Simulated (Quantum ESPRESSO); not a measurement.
# λ and ρ(T) of Mo (Im-3m) from pw.x, ph.x and EPW, part 3 of 5

Wanted: λ, Tc and ρ(T) of Mo (Im-3m) from Quantum ESPRESSO and EPW.

Quantum ESPRESSO 7.5; DFT PBE, scalar-relativistic, plane waves, PseudoDojo 0.4.1 norm-conserving pseudopotentials.

So far. Step 3 (Ground state): The Fermi level lies at 20.99 eV and the pressure is 0.022 GPa. Step 4 (Phonons on the coarse mesh): The lowest mode off the zone centre lies at 114 cm⁻¹ and the highest of all solved modes at 267 cm⁻¹, so the solved wavevectors are stable. The acoustic modes at the centre lie within 6.4 cm⁻¹ of zero before the sum rule is imposed.

**7. Wannier functions and couplings**

Projections Mo s, p, d start 9 Wannier functions; states up to 2.5 eV over the Fermi level are frozen, and the projected functions are kept without the localisation step. Hamiltonian, force constants and couplings go to real space.

File epw1.in:

```
--
 &inputepw
    prefix='x',
    outdir='./tmp',
    dvscf_dir='./save',
    elph=.true.,
    etf_mem=1,
    nbndsub=9,
    bands_skipped='exclude_bands = 1-4',
    use_ws=.true.,
    vme='wannier',
    asr_typ='crystal',
    nk1=8,
    nk2=8,
    nk3=8,
    nq1=4,
    nq2=4,
    nq3=4,
    amass(1)=95.95,
    epwwrite=.true.,
    epwread=.false.,
    wannierize=.true.,
    num_iter=0,
    dis_win_max=60.99,
    dis_froz_max=23.495,
    proj(1)='Mo:s;p;d',
    wdata(1)='dis_num_iter = 600',
    wdata(2)='guiding_centres = .true.',
    wdata(3)='num_print_cycles = 50',
    wdata(4)='dis_mix_ratio = 0.7',
    band_plot=.true.,
    filkf='path.dat',
    filqf='path.dat',
    fsthick=100.0,
    efermi_read=.true.,
    fermi_energy=20.9946,
 /
```

The run is started by

```console
$ OMP_NUM_THREADS=1 mpirun -n 8 epw.x -nk 8 -in epw1.in > epw1.out
```

What it wrote:

```text
[the first part of the log is left out]
     Number of WS vectors for phonons       89
     Number of WS vectors for electron-phonon       89
     Maximum number of cores for efficient parallelization       89
     Inside velocity step 1
     Velocity matrix elements calculated
     Writing Hamiltonian, Dynamical matrix and EP vertex in Wann rep to file
     ===================================================================
     Memory usage:  VmHWM =       273Mb
                   VmPeak =       745Mb
     ===================================================================
     Using q-mesh file: path.dat
     WARNING: q-point weigths do not add up to 1 [loadqmesh_serial]
     Size of q point mesh for interpolation:         72
     Using k-mesh file: path.dat
     WARNING: k-point weigths do not add up to 1 [loadkmesh_para]
     Size of k point mesh for interpolation:         72
     Fermi energy coarse grid =  21.001333 eV
     ===================================================================
     Fermi energy is read from the input file: Ef =  20.994600 eV
     ===================================================================
     Skipping    4 occupied bands:
     The Fermi level will be determined with   6.00000 electrons
              ibndmin =     1  ebndmin =    13.909 eV
              ibndmax =     9  ebndmax =    50.693 eV
     Number of ep-matrix elements per pool :         2187 ~=   17.09 Kb (@ 8 bytes/ DP)
     We only need to compute       72 q-points
     ===================================================================
     Memory usage:  VmHWM =       273Mb
                   VmPeak =       745Mb
     ===================================================================
```

Run time: 12 min. Hardware: 8 MPI ranks of Arm Neoverse N1, shared host; 82 min of CPU time.

Numbers from this step:

- r.m.s. error of the interpolated bands from 2 eV under to 1 eV over the Fermi level: 3.7 meV
- largest error in that range: 10 meV
- lowest interpolated frequency on the path: 0 cm⁻¹

The electronic bands at the labelled points (eV, zero at the Fermi level; # counts the bands kept):

| point | #1 | #2 | #3 | #4 | #5 | #6 | #7 |
| --- | --- | --- | --- | --- | --- | --- | --- |
| Γ | -7.09 | -1.23 | -1.23 | -1.23 | 1.74 | 1.74 | 15.02 |
| 0.47 of the way | -3.79 | -2.21 | -0.66 | -0.66 | 0.74 | 3.31 | 15.41 |
| H | -5.25 | -5.25 | 4.02 | 4.02 | 4.02 | 9.12 | 9.12 |
| halfway | -4.20 | -3.18 | -0.65 | 0.42 | 4.38 | 7.55 | 10.70 |
| N | -5.15 | -3.24 | 1.69 | 1.77 | 2.38 | 4.77 | 11.57 |
| halfway | -5.13 | -2.35 | -1.44 | 1.15 | 1.23 | 1.90 | 14.95 |
| Γ | -7.09 | -1.23 | -1.23 | -1.23 | 1.74 | 1.74 | 15.02 |
| 0.53 of the way | -3.75 | -2.73 | -2.73 | 1.84 | 1.84 | 3.84 | 15.26 |
| P | -2.49 | -2.49 | -2.49 | 2.51 | 2.51 | 9.63 | 11.55 |
| 0.53 of the way | -3.20 | -3.20 | -2.37 | 2.44 | 2.44 | 10.42 | 10.65 |
| H | -5.25 | -5.25 | 4.02 | 4.02 | 4.02 | 9.12 | 9.12 |

The same for Wannier interpolation:

| point | #1 | #2 | #3 | #4 | #5 | #6 | #7 |
| --- | --- | --- | --- | --- | --- | --- | --- |
| Γ | -7.09 | -1.23 | -1.23 | -1.23 | 1.74 | 1.74 | 29.70 |
| H | -5.25 | -5.25 | 4.02 | 4.02 | 4.02 | 10.91 | 10.91 |
| N | -5.15 | -3.24 | 1.69 | 1.77 | 2.38 | 4.77 | 11.93 |
| Γ | -7.09 | -1.23 | -1.23 | -1.23 | 1.74 | 1.74 | 29.70 |
| P | -2.49 | -2.49 | -2.49 | 2.51 | 2.51 | 9.63 | 11.63 |
| H | -5.25 | -5.25 | 4.02 | 4.02 | 4.02 | 10.91 | 10.91 |

The first set of electronic bands as a text plot (rows in eV, shown from -7.1 to 8.0 only):

```
    7.7 |           *      *
    7.1 |                                         *
    6.4 |          *                             *
    5.8 |         *         *
    5.2 |                    *                  *
    4.5 |        *        *******
    3.9 |       *    *****    *  *             *               **
    3.3 |     **   **          *  *                          **
    2.7 |    *    * *   *       *  *               *****   **  *
    2.0 |****    * *    *       **********     ****     ***
    1.4 |**     * *      *    *** ******* *****               *
    0.8 |  *   * *        *  * * *   *       *               *
    0.1 |   ***           *** *   *   *     *
   -0.5 |   *  **          *       *   *
   -1.1 |******              *        ******
   -1.7 |     *             *       ****    **     *        *
   -2.4 |      *             *      **        *   * ****** *
   -3.0 |       *          *  ******           *****  *   **
   -3.6 |      ***        *                    *       ***  *
   -4.3 |     *   **     ****                                *
   -4.9 |    *     *** ***   ********         *               ***
   -5.5 |            ***             *       *
   -6.1 |  **                         **    *
   -6.8 |**                             ****
         Γ            H         N        Γ           P          H
```

The phonon branches at the labelled points (cm⁻¹):

| point | branch 1 | branch 2 | branch 3 |
| --- | --- | --- | --- |
| Γ | 0 | 0 | 0 |
| 0.47 of the way | 140 | 140 | 237 |
| H | 191 | 191 | 191 |
| halfway | 173 | 233 | 236 |
| N | 146 | 202 | 267 |
| halfway | 114 | 135 | 196 |
| Γ | 0 | 0 | 0 |
| 0.53 of the way | 173 | 173 | 206 |
| P | 210 | 210 | 210 |
| 0.53 of the way | 221 | 224 | 224 |
| H | 191 | 191 | 191 |

The phonon branches as a text plot (rows in cm⁻¹):

```
    261 |        *           *****
    250 |       * *         *     *
    239 |      *   *       *       *
    228 |           *     ***                           ****
    217 |     *         **   *                  ***** **  ****
    206 |               *     **               *  ********   **
    195 |    *       ***        **  *            *            ***
    183 |          **   ***       *           * *
    172 |        **        *       * *         *
    161 |                   **               *
    150 |       *             ***
    139 |   *  *                 **** *       *
    128 |     *                             *
    117 |    *                      **       *
    106 |  *                           *
     94 |                            **     *
     83 |   *                         *
     72 | *                            *   *
     61 |  *                           *
     50 |                                  *
     39 |**                             * *
     28 |                               * *
     17 |*                              *
      6 |                                *
         Γ            H         N        Γ           P          H
```

Near the Fermi level the interpolated bands miss those of pw.x by 4 meV r.m.s. and 10 meV at most, each level matched to the nearest interpolated one; the r.m.s. value is under the 60 meV set for going on.

**8. Coupling and Tc: fine k 20×20×20, q 10×10×10, width 0.15 eV, window 0.61 eV**

The couplings are interpolated to a fine mesh near the Fermi level; their sum gives α²F and λ, and the linearised gap equation gives Tc.

File a2f-1.in:

```
--
 &inputepw
    prefix='x',
    outdir='./tmp',
    dvscf_dir='./save',
    elph=.true.,
    etf_mem=1,
    nbndsub=9,
    bands_skipped='exclude_bands = 1-4',
    use_ws=.true.,
    vme='wannier',
    asr_typ='crystal',
    nk1=8,
    nk2=8,
    nk3=8,
    nq1=4,
    nq2=4,
    nq3=4,
    amass(1)=95.95,
    epwwrite=.false.,
    epwread=.true.,
    wannierize=.false.,
    nkf1=20,
    nkf2=20,
    nkf3=20,
    nqf1=10,
    nqf2=10,
    nqf3=10,
    mp_mesh_k=.true.,
    ephwrite=.true.,
    eliashberg=.true.,
    liso=.true.,
    limag=.true.,
    tc_linear=.true.,
    tc_linear_solver='lapack',
    fsthick=0.61,
    degaussw=0.15,
    degaussq=0.5,
    nqstep=500,
    muc=0.13,
    wscut=0.3,
    nsiter=500,
    nstemp=7,
    temps=0.5 1.0 2.0 4.0 8.0 16.0 32.0,
 /
```

The run is started by

```console
$ OMP_NUM_THREADS=1 mpirun -n 8 epw.x -nk 8 -in a2f-1.in > a2f-1.out
```

What it wrote:

```text
[the first part of the log is left out]
            Electron smearing (eV) =    0.150000000000000D+00
                 Fermi window (eV) =    0.610000000000000D+00
     Finish writing .ephmat files
     ===================================================================
     Memory usage:  VmHWM =        46Mb
                   VmPeak =       523Mb
     ===================================================================
     Finish writing dos file x.dos
     Finish writing phdos files x.phdos and x.phdos_proj
     ===================================================================
     Solve isotropic Eliashberg equations
     ===================================================================
     Finish reading freq file
                  Fermi level (eV) =     2.1126431042E+01
     DOS(states/spin/eV/Unit Cell) =     3.0699567154E-01
            Electron smearing (eV) =     1.5000000000E-01
                 Fermi window (eV) =     6.1000000000E-01
     Nr irreducible k-points within the Fermi shell =        99 out of       256
           2 bands within the Fermi window
     Finish reading egnv file
     Max nr of q-points =       438
     Finish reading ikmap files
     Start reading .ephmat files
     Finish reading .ephmat files
     a2f file is not found to estimate initial gap: calculating a2f files
     Finish reading a2f file
     Electron-phonon coupling strength =    0.4273475
     Estimated Tc using McMillan expression =   0.7744 K for muc =   0.1300
     Estimated Tc using Allen-Dynes modified McMillan expression =   0.7851 K
     Estimated Tc using SISSO machine learning model =   0.8475 K
     Estimated w_log =  22.6830 meV
     Estimated BCS superconducting gap using McMillan Tc =   0.1175 meV
     WARNING WARNING WARNING
     The code may crash since tempsmax =   32.000 K is larger than McMillan Tc =     0.774 K
     Start: Solving (isotropic) linearized Eliashberg equation with solver = lapack
     For the first Temp.    0.50  K
       Total number of frequency points nsiw(     1) =   1108
       Cutoff frequency wscut =     0.3001
     Superconducting transition temp. Tc is the one which has Max. eigenvalue close to 1
      -----------------------------------------------------------------
             Temp.       Max.         nsiw     wscut    Nr. of iters
             (K)       eigenvalue    (itemp)   (eV)      to Converge
      -----------------------------------------------------------------
             0.50      1.3339039     1108      0.3001        1
             1.00      1.1321693      554      0.3002        1
             2.00      0.9318826      277      0.3005        1
             4.00      0.7339510      139      0.3021        1
             8.00      0.5387399       69      0.3010        1
            16.00      0.3500037       35      0.3075        1
            32.00      0.1726603       17      0.3032        1
      -----------------------------------------------------------------
     Finish: Solving (isotropic) linearized Eliashberg equation
```

Elapsed: 4.8 min, on 8 MPI ranks.

This step gave:

```
coupling constant λ                  : 0.4273
log mean phonon energy ħω_log        : 22.68 meV
density of states at the Fermi level : 0.3070 states/eV a spin and cell
Fermi level on the fine mesh         : 21.13 eV
```

The a2F has structure finer than the step of the table below, so its rows give means over 1 meV, whole bins alone (the curve runs from 0.073 to 36.2 meV). Peaks (meV: height): 19.9: 0.475, 21.6: 0.438, 23.1: 0.466, 24.5: 0.437, 26.9: 0.334, 30.1: 0.375, 31.5: 0.388.

A2F against phonon energy; means over each step:

| phonon energy (meV) | a2F |
| --- | --- |
| 4 | 0 |
| 5 | 7.1e-5 |
| 6 | 0.00428 |
| 7 | 0.00783 |
| 8 | 0.00144 |
| 9 | 0.00278 |
| 10 | 0.00159 |
| 11 | 0.0167 |
| 12 | 0.0168 |
| 13 | 0.0156 |
| 14 | 0.0196 |
| 15 | 0.0253 |
| 16 | 0.113 |
| 17 | 0.119 |
| 18 | 0.225 |
| 19 | 0.241 |
| 20 | 0.383 |
| 21 | 0.291 |
| 22 | 0.374 |
| 23 | 0.415 |
| 24 | 0.331 |
| 25 | 0.361 |
| 26 | 0.214 |
| 27 | 0.316 |
| 28 | 0.276 |
| 29 | 0.297 |
| 30 | 0.352 |
| 31 | 0.320 |
| 32 | 0.211 |
| 33 | 0.0281 |
| 34 | 0.00177 |
| 35 | 0 |

λ = 0.427 and ħω_log = 22.7 meV. The eigenvalue passes 1 near 1.6 K.

**9. Resistivity: fine k 24×24×24, q 12×12×12, adaptive width, window 0.32 eV**

The Boltzmann equation is solved by iteration on a fine mesh; only states within the window around the Fermi level enter.

File bte-1.in:

```
--
 &inputepw
    prefix='x',
    outdir='./tmp',
    dvscf_dir='./save',
    elph=.true.,
    etf_mem=1,
    nbndsub=9,
    bands_skipped='exclude_bands = 1-4',
    use_ws=.true.,
    vme='wannier',
    asr_typ='crystal',
    nk1=8,
    nk2=8,
    nk3=8,
    nq1=4,
    nq2=4,
    nq3=4,
    amass(1)=95.95,
    epwwrite=.false.,
    epwread=.true.,
    wannierize=.false.,
    nkf1=24,
    nkf2=24,
    nkf3=24,
    nqf1=12,
    nqf2=12,
    nqf3=12,
    mp_mesh_k=.true.,
    scattering=.true.,
    iterative_bte=.true.,
    epmatkqread=.false.,
    assume_metal=.true.,
    int_mob=.false.,
    carrier=.false.,
    ngaussw=-99,
    mob_maxiter=200,
    broyden_beta=0.7,
    fsthick=0.32,
    degaussw=0.0,
    nstemp=6,
    temps=150 200 273 300 400 500,
    restart=.false.,
    selecqread=.false.,
 /
```

The run is started by

```console
$ OMP_NUM_THREADS=1 mpirun -n 8 epw.x -nk 8 -in bte-1.in > bte-1.out
```

What it wrote:

```text
[the first part of the log is left out]
     =============================================================================================
     Start solving iterative Boltzmann Transport Equation
     =============================================================================================
     Iteration number:         1
     =============================================================================================
       Temp     Fermi        DOS        Population SR                 Conductivity
        [K]      [eV]    [states/Ry] [carriers per cell]               [Ohm.cm]^-1
     =============================================================================================
      150.000  21.1562   0.11874E+02  -0.13663E-13    0.396052E+06   -0.412013E-11   -0.468885E-11
                                      -0.21511E-15   -0.775238E-12    0.396052E+06    0.277918E-11
                                       0.17208E-14    0.553442E-11   -0.287646E-11    0.396052E+06
      200.000  21.1555   0.11132E+02  -0.15016E-13    0.294754E+06    0.105360E-11    0.251426E-11
                                       0.71609E-14    0.162231E-11    0.294754E+06   -0.160435E-11
                                      -0.36082E-14    0.287339E-12    0.134095E-11    0.294754E+06
      273.000  21.1549   0.84789E+01  -0.13791E-15    0.203641E+06   -0.371156E-12    0.104163E-11
                                       0.13072E-13   -0.658503E-12    0.203641E+06   -0.144871E-11
                                      -0.11111E-14   -0.598644E-13   -0.538775E-12    0.203641E+06
      300.000  21.1546   0.71018E+01   0.16363E-14    0.180905E+06    0.838095E-13   -0.164027E-11
                                      -0.94087E-14    0.945850E-12    0.180905E+06   -0.466938E-12
                                      -0.44409E-14    0.142476E-11   -0.562721E-12    0.180905E+06
      400.000  21.1529   0.19225E+01   0.55555E-15    0.125413E+06    0.119821E-12   -0.287253E-12
                                       0.44405E-14   -0.956887E-13    0.125413E+06   -0.335331E-12
                                      -0.30531E-14    0.105370E-11    0.167525E-12    0.125413E+06
      500.000  21.1503   0.11458E+01  -0.27799E-15    0.950534E+05   -0.179498E-12    0.658597E-12
                                       0.72208E-15   -0.371016E-12    0.950534E+05   -0.490978E-12
                                      -0.55077E-16    0.251568E-12   -0.514970E-12    0.950534E+05
                                                      0.396052E+06    Max error
     [...]
     Iteration number:        25
     =============================================================================================
       Temp     Fermi        DOS        Population SR                 Conductivity
        [K]      [eV]    [states/Ry] [carriers per cell]               [Ohm.cm]^-1
     =============================================================================================
      150.000  21.1562   0.11874E+02   0.41564E-14    0.403606E+06   -0.292809E-11    0.303434E-11
                                       0.15436E-13    0.159388E-12    0.403606E+06    0.396598E-13
                                      -0.10769E-13   -0.124741E-11   -0.124292E-11    0.403606E+06
      200.000  21.1555   0.11132E+02   0.89789E-14    0.300680E+06    0.225088E-11   -0.138886E-11
                                      -0.97145E-16    0.670476E-12    0.300680E+06    0.162830E-11
                                      -0.42744E-14   -0.287357E-12   -0.862040E-12    0.300680E+06
      273.000  21.1549   0.84789E+01  -0.15683E-13    0.207992E+06   -0.111356E-11   -0.113751E-11
                                       0.13351E-13   -0.178404E-11    0.207992E+06    0.634651E-12
                                       0.13886E-14   -0.223900E-11    0.969889E-12    0.207992E+06
      300.000  21.1546   0.71018E+01  -0.22205E-15    0.184843E+06    0.622585E-12   -0.153252E-11
                                       0.17764E-14   -0.622585E-12    0.184843E+06   -0.790204E-12
                                      -0.84377E-14    0.718367E-12   -0.239456E-13    0.184843E+06
      400.000  21.1529   0.19225E+01   0.42167E-14    0.128248E+06    0.107750E-11    0.263354E-12
                                      -0.66613E-15   -0.455012E-12    0.128248E+06    0.167666E-12
                                       0.15534E-14   -0.167666E-12    0.502904E-12    0.128248E+06
      500.000  21.1503   0.11458E+01  -0.11102E-14    0.972079E+05   -0.957355E-13    0.143720E-12
                                      -0.15543E-14   -0.287300E-12    0.972079E+05    0.598592E-12
                                       0.19988E-14    0.465612E-16    0.287300E-12    0.972079E+05
                                                      0.784756E-06    Max error
```

Elapsed: 7.2 min, on 8 MPI ranks; 48 min of CPU time.

Numbers from this step:

* iterations: 25
* resistivity at 300 K: 5.41 μΩ cm

Resistivity, by row:

| T (K) | rho_xx (μΩ cm) | rho_yy | rho_zz | relaxation-time approximation, mean of the axes (μΩ cm) |
| --- | --- | --- | --- | --- |
| 150 | 2.478 | 2.478 | 2.478 | 2.578 |
| 200 | 3.326 | 3.326 | 3.326 | 3.471 |
| 273 | 4.808 | 4.808 | 4.808 | 5.025 |
| 300 | 5.41 | 5.41 | 5.41 | 5.654 |
| 400 | 7.797 | 7.797 | 7.797 | 8.143 |
| 500 | 10.29 | 10.29 | 10.29 | 10.73 |

ρ(300 K) = 5.41 μΩ cm; the relaxation-time start gave 5.65. One mesh does not show convergence. The largest adaptive width printed is 0.66 eV, against a window of 0.32 eV outside which no state is counted.

(Continued in part 4 of 5.)

[The logs of pw.x and epw.x are selected lines.]

[Logs are printed without paths, hosts, clocks, repeated set-up lines and the standing remarks that a program may print on its own settings, such as how far it seeks lower states.]

[Hosts, paths, dates, database ids (printed as entryN), source tags and the programs' standing remarks are cut or masked in the printed files.]
